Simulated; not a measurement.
# Moving the knobs of a GW run on SiC (honeycomb monolayer)

Aim: change settings of a G0W0 run on SiC (honeycomb monolayer) and see what moves.

Main program and level: unnamed code; G0W0 on PBE, plane waves, PAW.

In doubt: GW ran without a cut-off Coulomb interaction for the vacuum (step 4), so the values of those runs are not to be relied on.

### 1. The starting structure

The cell holds 2 atoms: 1 Si and 1 C. Cell: a = 3.097 Å, b = 3.097 Å, c = 23.200 Å, α = 90.0°, β = 90.0°, γ = 120.0°. Vacuum lies along c.

The structure was relaxed with PBE. The runs that relaxed it are not among those shown. The default PAW set here is soft_2. Its files were made with PBE. The Coulomb interaction is cut off across the vacuum.

### 2. The base run: 6×6×1 mesh, 234 empty bands, screening to 66 eV

G0W0 replaces the xc potential by the self-energy, built once from these orbitals. Only a window of levels is corrected, while the sums run over the empty bands that the input names.

File input.yaml:

```yaml
crystal:
  lattice:
    - [3.0965798456, 0.0, 0.0]
    - [-1.5482899228, 2.6817168112, 0.0]
    - [0.0, 0.0, 23.2]
  atoms:
    - { symbol: Si, position: [0.3333333333, 0.6666666667, 0.4999996192] }
    - { symbol: C, position: [0.6666666667, 0.3333333333, 0.5000003808] }
  periodic: [true, true, false]
kpoints:
  mp_grid: { grid: [6, 6, 1] }
hamiltonian:
  xc: pbe
scf:
  occupations: { method: fixed }
gw:
  n_empty_bands: 234
  ecut_chi: 66.0
  qp_bands: [v2, c2]
  qp_kpoints: band_edges
  screening: { model: contour_deformation }
```

The run is started by

```bash
> dft run input.yaml --threads 3 --pin off --max-ram 64512MiB --backend cuda --events-out ev --progress --plain --runs-dir out --devices 1 --max-vram 24GiB  # rebuilt from the run's record
```

Numbers of over 12 decimals in the logs are rounded to 6 here.

Log:

```text
Warning: the atoms were moved onto the symmetric positions of the space group found under crystal.symmetry.tolerance 1.0e-5 (fractional; no operation is sought that the atoms, as they stand in a round, miss by more than twice it, and no atom is moved by as much as it), and the run uses the moved positions. Before a round's move an operation carried an atom to 1.77e-5 Å from where it should land, the largest such dist [...]
GPUs: using 1 of 1 available (devices: 1).
Engine: dft, x86_64-unknown-linux-gnu
Pseudopotentials: kind: paw
Pseudopotential: Si, paw, valence charge 4, recommended cutoff 420 eV (normal), Si.paw
Pseudopotential: C, paw, valence charge 4, recommended cutoff 420 eV (normal), C.paw
Functional definition: PBE
  parameter kappa = 0.804
  parameter beta = 0.066725
  exchange = pbe_x(kappa = kappa, mu = beta*pi^2/3)
  correlation = pbe_c(beta = beta)
device memory: the entry about to start is reckoned to put 1.2 GiB on a device that reports 51.1 GiB free (of which the cap on the GPU budget leaves the run 24.0 GiB)
GPU FFT provider: cuFFT
GPU libraries: cuBLAS 13.8.2, cuFFT 12.4.0, cuSOLVER 12.3.4
Crystal: 2 atoms, lattice volume = 192.656 Å³
Basis set: ecut = 420 eV, 3737 PW (Γ)
Bands: 8, of which v1, the nominal top of the filled ones, is band 4 counted from 1 (3 counted from 0)
Symmetry: 12 space group operations
Space group: P-6m2 (ITA 187), of the structure as read, at distance tolerance 5.8e-5 Å
k-points: 7 of 36 (time reversal used)
Non-local potential: Si, projectors of the file, l = 0: 2, l = 1: 2, l = 2: 2
Non-local potential: C, projectors of the file, l = 0: 2, l = 1: 2, l = 2: 1
PAW form: soft (Blöchl's): semilocal exchange-correlation on the pseudo side does not see the compensation charge
PAW one-centre angular grid: Si, 110 points (default); XC on 64 Gauss nodes
PAW one-centre angular grid: C, 110 points (default); XC on 64 Gauss nodes
Initial density: superposition of atomic densities (neutral atoms: chi_scale 0, normalization atom), corrected by the library's trained network
Initial wavefunctions: pseudopotential atomic-orbital guess
GPU buffer pool allocated for 92160 grid points (all kernels)
GPU transforms: local potential and band sums: pruned to the plane-wave sphere, on 24×24×160
Functional: x = pbe(κ = 0.804, μ = 0.219515), c = pbe(β = 0.066725)
SCF iter   1: F=—  HF=-886.148919 eV  |F-HF|=—  |Δ(HF+E_count)|=         —  Δρ=1.07e-3  dr2=2.35e-3  ethr=1.77e-3  ⟨swp⟩=6.7  Hψ=486  notcnv=0  defer=13
preconditioner: auto → none  [insulator: Δε(μ)=2.539 eV  Ē_g=11.390 eV  n_scr=10 (ndim 8)  ℏωp=7.6 eV  f_vac=0.786  ε∞_Penn≈1.4]
SCF iter   2: F=—  HF=-886.149904 eV  |F-HF|=—  |Δ(HF+E_count)|=   9.85e-4  Δρ=5.00e-4  dr2=4.13e-4  ethr=2.94e-5  ⟨swp⟩=3.6  Hψ=182  notcnv=0  defer=14
[...]
E_local      = -3743.810912  (includes V_loc(G=0)·N_el)
  E_nonlocal   = 52.671572
  E_hartree    = 1795.062459
  E_xc         = -103.404559
  E_vxc        = -106.392036  (∫ρ·V_xc dr)
  E_paw        = -612.036379  (= ΣΔE_a)
  E_vpaw       = -9.128419  (= ΣTr[D̂ρ^β])
  E_aug_tail   = 0.000014  (compensation charges beyond the density's cutoff)
  E_ewald      = 1593.918881
  E_smearing   = -0.000000  (= −TS)
  E_closure    = 0.000000  (closes the sum)
  Σ components = -886.150422   (vs F -886.150422, Δ=0.00e0)
--- Band table (eV; the first three rows and the last of 7) ---
  k-point 0: bands = ["-18.7146", "-8.7904", "-6.3615", "-6.3615", "-1.9668 (-1.9668°)", "-0.3147 (-0.3261°)", "0.2567", "0.8136"]
  k-point 1: bands = ["-18.2618", "-8.3159", "-8.0656", "-6.8335", "-1.3373 (-1.3373°)", "0.1810 (0.1739°)", "0.7490", "1.2950"]
  k-point 2: bands = ["-16.9889", "-11.0277", "-7.5779", "-6.9831", "-0.8810", "-0.6255", "1.0544", "2.1403"]
  k-point 6: bands = ["-15.1747", "-12.2969", "-10.6816", "-5.0291", "-2.4719", "1.8833", "2.1930", "3.7750"]
  ° read free of the cell's end (the report's vacuum.weakly_bound_levels)
--- G₀W₀: contour deformation, 6 samples at zero and on the imaginary axis and 2 off it, 36 q-points, 234 empty bands' worth ---
  eigenvalues of the whole cell's RPA ε∞ on this k-mesh (on a slab, of 1 + 4πα/V) = 1.1081, 2.1404, 2.1404; static W/v taken at q = 0 is 0.651047
  gw.qp_kpoints: band_edges: 5 of 7 stored k-points solved, in 1 pass; an edge of the gap read off the rows below is read off those points alone
    valence top: of the k-points left out ik 5 came nearest to being solved in a further pass, in band 4 (counted from 1, as in the quasiparticle table): it holds the edge there only if its correction is more favourable than any solved in that band by at least 0.843 eV; those differ by 0.214 eV
    conduction bottom: of the k-points left out ik 5 came nearest to being solved in a further pass, in band 5 (counted from 1, as in the quasiparticle table): it holds the edge there only if its correction is more favourable than any solved in that band by at least 0.444 eV; those differ by 0.418 eV
    ik  band        ε_KS         Σx   Σc(E_QP)       V_xc       Z   E_QP_lin       E_QP  E_QP is
     0     3     -6.3615   -19.3315     2.5961   -16.1323  0.7377    -6.9749    -6.9645  root
     0     4     -6.3615   -19.3315     2.5961   -16.1323  0.7377    -6.9749    -6.9645  root
     0     5     -1.9668    -3.5449    -2.7491    -6.8545  0.8012    -1.3980    -1.4062  root
     0     6     -0.3147    -0.7497    -1.2366    -2.1765  0.8858    -0.1239    -0.1246  root
     1     3     -8.0656   -19.4526     3.0805   -15.6781  0.7108    -8.7812    -8.7596  root
     1     4     -6.8335   -19.2913     2.7087   -15.9326  0.7331    -7.4964    -7.4835  root
     1     5     -1.3373    -3.3922    -2.7988    -6.7627  0.7969    -0.7564    -0.7656  root
     1     6      0.1810    -1.2010    -1.5027    -2.9903  0.8646     0.4695     0.4676  root
[...]
6     3    -10.6816   -18.5811     3.9175   -13.8831  0.6788   -11.5232   -11.4621  root
     6     4     -5.0291   -15.3933     1.4254   -13.3584  0.7366    -5.6487    -5.6386  root
     6     5     -2.4719    -6.5861    -3.4123   -10.7395  0.7523    -1.7144    -1.7307  root
     6     6      1.8833    -3.1336    -3.7195    -7.4324  0.7282     2.4322     2.4626  root
[key lines of the parts left out:]
SCF converged after 6 iterations
Free energy (F): -886.150422 eV
Fermi energy:    -5.029061 eV
```

Wall time 6.2 s (1 × NVIDIA H100 80GB HBM3 (shared by 3 runs) with 3 threads of AMD EPYC 7R13 (Zen 3), shared host); peak memory 1.2 GiB; 7.6 s of CPU time.

Reading the cycles: dr2 is the Hartree energy of the density residual (eV), the measure of convergence; HF is the Harris–Foulkes estimate of the energy, which meets the free energy F at convergence.

Numbers from this step:

| Property | Result |
| --- | --- |
| bands summed | 238 |
| plane waves in the screening matrix | 223 |
| q-points in the mesh | 36 |
| G0W0 gap on the mesh | 3.888 eV |
| k of the valence top | 0.3333, 0.3333, 0 |
| k of the conduction bottom | 0, -0.5, 0 |
| starting gap on the mesh | 2.543 eV |
| Z at the valence top | 0.7366 |
| Z at the conduction bottom | 0.7604 |
| least direct G0W0 gap on the computed points | 3.908 eV |

The gap on the mesh goes from 2.54 eV to 3.89 eV, a correction of +1.34 eV. Between the two edge states, bare exchange in place of the xc potential would open the gap by 6.02 eV, and correlation takes back 4.68 eV.

### 3. Variant: taller cell

The cell differs from the one that the last finished run ended in (c 23.200 → 35.200 Å).

File input.yaml:

```yaml
crystal:
  lattice:
    - [3.0965798456, 0.0, 0.0]
    - [-1.5482899228, 2.6817168112, 0.0]
    - [0.0, 0.0, 35.2]
  atoms:
    - { symbol: Si, position: [0.3333333333, 0.6666666667, 0.499999749] }
    - { symbol: C, position: [0.6666666667, 0.3333333333, 0.500000251] }
  periodic: [true, true, false]
kpoints:
  mp_grid: { grid: [6, 6, 1] }
hamiltonian:
  xc: pbe
scf:
  occupations: { method: fixed }
gw:
  n_empty_bands: 355
  ecut_chi: 66.0
  qp_bands: [v2, c2]
  qp_kpoints: band_edges
  screening: { model: contour_deformation }
```

Log:

```text
[...]
GPUs: using 1 of 1 available (devices: 1).
[...]
GPU FFT provider: cuFFT
GPU libraries: cuBLAS 13.8.2, cuFFT 12.4.0, cuSOLVER 12.3.4
Crystal: 2 atoms, lattice volume = 292.306 Å³
Basis set: ecut = 420 eV, 5673 PW (Γ)
Bands: 8, of which v1, the nominal top of the filled ones, is band 4 counted from 1 (3 counted from 0)
[... 1 set-up line as in the run before ...]
[...]
k-points: 7 of 36 (time reversal used)
[...]
GPU buffer pool allocated for 138240 grid points (all kernels)
[...]
SCF iter   1: F=—  HF=-886.148824 eV  |F-HF|=—  |Δ(HF+E_count)|=         —  Δρ=8.64e-4  dr2=2.37e-3  ethr=1.77e-3  ⟨swp⟩=7.3  Hψ=518  notcnv=0  defer=12
[...]
SCF iter   7: F=-886.150427 eV  HF=-886.150427 eV  |F-HF|=7.46e-10  |Δ(HF+E_count)|=   7.87e-8  Δρ=6.66e-7  dr2=1.68e-9  ethr=1.25e-9  ⟨swp⟩=14.7  Hψ=486  notcnv=0
SCF 1 converged in 7 iterations: F = -886.150427 eV  dr2 = 1.68e-9
[...]
NSCF: frozen V_eff on 7 k-points
[...]
G₀W₀ screening: q 1/7
[... further progress lines ...]
SCF converged after 7 iterations
Free energy (F): -886.150427 eV
[...]
Internal energy: -886.150427 eV  (E = F + TS)
E sigma→0 (E₀):  -886.150427 eV
Fermi energy:    -5.029012 eV
[...]
--- Band table (eV; the first three rows and the last of 7) ---
[...]
° read free of the cell's end (the report's vacuum.weakly_bound_levels)
[...]
0     3     -6.3615   -19.3315     2.5946   -16.1323  0.7377    -6.9765    -6.9660  root
     0     4     -6.3615   -19.3315     2.5946   -16.1323  0.7377    -6.9765    -6.9660  root
     0     5     -1.9667    -3.5447    -2.7496    -6.8540  0.8012    -1.3988    -1.4070  root
     0     6     -0.3293    -0.6983    -1.1707    -2.0399  0.8907    -0.1580    -0.1586  root
     1     3     -8.0656   -19.4525     3.0792   -15.6781  0.7108    -8.7825    -8.7608  root
     1     4     -6.8335   -19.2913     2.7071   -15.9326  0.7331    -7.4980    -7.4851  root
     1     5     -1.3373    -3.3920    -2.7993    -6.7620  0.7969    -0.7573    -0.7665  root
     1     6      0.1716    -1.1462    -1.4482    -2.8651  0.8685     0.4438     0.4422  root
[...]
6     3    -10.6816   -18.5811     3.9168   -13.8831  0.6786   -11.5240   -11.4629  root
     6     4     -5.0290   -15.3932     1.4233   -13.3582  0.7366    -5.6508    -5.6407  root
     6     5     -2.4719    -6.5861    -3.4135   -10.7395  0.7523    -1.7158    -1.7320  root
     6     6      1.8833    -3.1336    -3.7215    -7.4323  0.7284     2.4309     2.4605  root
```

The job ended after 6.8 s (1 × NVIDIA H100 80GB HBM3 (shared by 3 runs) with 3 threads; peak memory 1.5 GiB).

The G0W0 gap on the mesh is 3.889 eV.

Against the base:

```
        setting  base  variant
    empty bands   234      355
cell height (Å)  23.2     35.2
```

| quantity | variant | base |
| --- | --- | --- |
| starting gap on the mesh | 2.543 | 2.543 |
| G0W0 gap on the mesh | 3.889 | 3.888 |
| least direct G0W0 gap on the computed points | 3.909 | 3.908 |
| Z at the valence top | 0.737 | 0.737 |
| Z at the conduction bottom | 0.760 | 0.760 |

### 4. Variant: repeated sheets, Coulomb interaction not cut

The cell differs from the one that the last finished run ended in (c 35.200 → 12.000 Å).

File input.yaml:

```yaml
crystal:
  lattice:
    - [3.0965798456, 0.0, 0.0]
    - [-1.5482899228, 2.6817168112, 0.0]
    - [0.0, 0.0, 12.0]
  atoms:
    - { symbol: Si, position: [0.3333333333, 0.6666666667, 0.4999992637] }
    - { symbol: C, position: [0.6666666667, 0.3333333333, 0.5000007363] }
  periodic: [true, true, true]
kpoints:
  mp_grid: { grid: [6, 6, 1] }
hamiltonian:
  xc: pbe
scf:
  occupations: { method: fixed }
gw:
  n_empty_bands: 121
  ecut_chi: 66.0
  qp_bands: [v2, c2]
  qp_kpoints: band_edges
  screening: { model: contour_deformation }
```

Log:

```text
[...]
GPUs: using 1 of 1 available (devices: 1).
[...]
GPU FFT provider: cuFFT
GPU libraries: cuBLAS 13.8.2, cuFFT 12.4.0, cuSOLVER 12.3.4
Crystal: 2 atoms, lattice volume = 99.650 Å³
Basis set: ecut = 420 eV, 1925 PW (Γ)
Bands: 8, of which v1, the nominal top of the filled ones, is band 4 counted from 1 (3 counted from 0)
[... 1 set-up line as in the run before ...]
[...]
k-points: 7 of 36 (time reversal used)
[...]
GPU buffer pool allocated for 46656 grid points (all kernels)
[...]
SCF iter   1: F=—  HF=-886.149044 eV  |F-HF|=—  |Δ(HF+E_count)|=         —  Δρ=1.58e-3  dr2=2.51e-3  ethr=1.77e-3  ⟨swp⟩=5.4  Hψ=439  notcnv=0  defer=13
[...]
SCF iter   6: F=-886.150461 eV  HF=-886.150461 eV  |F-HF|=2.50e-9  |Δ(HF+E_count)|=   8.26e-7  Δρ=3.11e-6  dr2=1.09e-8  ethr=1.25e-9  ⟨swp⟩=7.7  Hψ=357  notcnv=0
SCF 1 converged in 6 iterations: F = -886.150461 eV  dr2 = 1.09e-8
[...]
G₀W₀ screening: q 1/7
[... further progress lines ...]
[...]
SCF converged after 6 iterations
Free energy (F): -886.150461 eV
[...]
Internal energy: -886.150461 eV  (E = F + TS)
E sigma→0 (E₀):  -886.150461 eV
Fermi energy:    -1.994116 eV
[...]
--- Band table (eV; the first three rows and the last of 7) ---
[...]
bands read: the sum over 125 bands ends inside a degenerate multiplet in 1 slot, whose members it reads at an even weight; the widest, k=0: bands 125 to 126 (counted from 1) at 1/2 each
[...]
0     3     -3.3267   -19.3291     2.6986   -16.1323  0.7351    -3.8317    -3.8249  root
     0     4     -3.3267   -19.3291     2.6986   -16.1323  0.7351    -3.8317    -3.8249  root
     0     5      1.0504    -3.4163    -2.8218    -6.6925  0.7980     1.5100     1.5048  root
     0     6      3.0218    -1.2364    -1.8611    -3.3385  0.8440     3.2641     3.2628  root
     1     3     -5.0309   -19.4582     3.1825   -15.6781  0.7080    -5.6438    -5.6285  root
     1     4     -3.7988   -19.2904     2.8110   -15.9326  0.7305    -4.3543    -4.3455  root
     1     5      1.6788    -3.2607    -2.8664    -6.5906  0.7939     2.1481     2.1423  root
     1     6      3.4504    -1.8871    -2.1819    -4.4182  0.8185     3.8017     3.7996  root
[...]
6     3     -7.6468   -18.5949     4.0142   -13.8830  0.6748    -8.3916    -8.3445  root
     6     4     -1.9941   -15.3980     1.5267   -13.3578  0.7338    -2.5143    -2.5075  root
     6     5      0.5630    -6.5872    -3.4921   -10.7393  0.7491     1.2353     1.2230  root
     6     6      4.9183    -3.1264    -3.8162    -7.4345  0.7445     5.4126     5.4102  root
```

Elapsed: 3.7 s, on 1 × NVIDIA H100 80GB HBM3 (shared by 3 runs) with 3 threads; peak memory 1.1 GiB.

Against the base:

```
        setting               base  variant
    empty bands                234      121
cell height (Å)               23.2     12.0
Coulomb cut-off  across the vacuum     none
```

| quantity | variant | base |
| --- | --- | --- |
| starting gap on the mesh | 2.543 | 2.543 |
| G0W0 gap on the mesh | 3.710 | 3.888 |
| least direct G0W0 gap on the computed points | 3.731 | 3.908 |
| Z at the valence top | 0.734 | 0.737 |
| Z at the conduction bottom | 0.757 | 0.760 |

### 5. Outcome

```json
{"base": "3.89 eV, 6.2 s", "taller cell": "3.89 eV, 6.8 s", "repeated sheets, Coulomb interaction not cut": "3.71 eV, 3.7 s"}
```

**Reading.** Taller cell: the gap moves by +0.001 eV. The variant differs from the base in empty bands and cell height together, so the change can't be laid to one of them. Repeated sheets, Coulomb interaction not cut: the gap moves by −0.18 eV; such settings are too crude to quote. The variant differs from the base in empty bands, cell height and Coulomb cut-off together, so the change can't be laid to one of them. All runs here use a coarse mesh and modest cutoffs; they test settings and are not final values. The mesh in the plane is coarse for a sheet; gap and any exciton binding can still move on denser ones.

[Paths, hosts, dates, memory and timing lines, banners, echoed tables and standing remarks are left out of the program output.]

[Logs are printed without paths, hosts, clocks, repeated set-up lines and the standing remarks that a program may print on its own settings, such as how far it seeks lower states.]

[Runs of the session that timed out or met a known fault of the program may be left out.]

[Cells called generated may have been cut or substituted from an entry of the Crystallography Open Database or the Materials Project.]

[Hosts, paths, dates, database ids (printed as entryN), source tags and the programs' standing remarks are cut or masked in the printed files.]
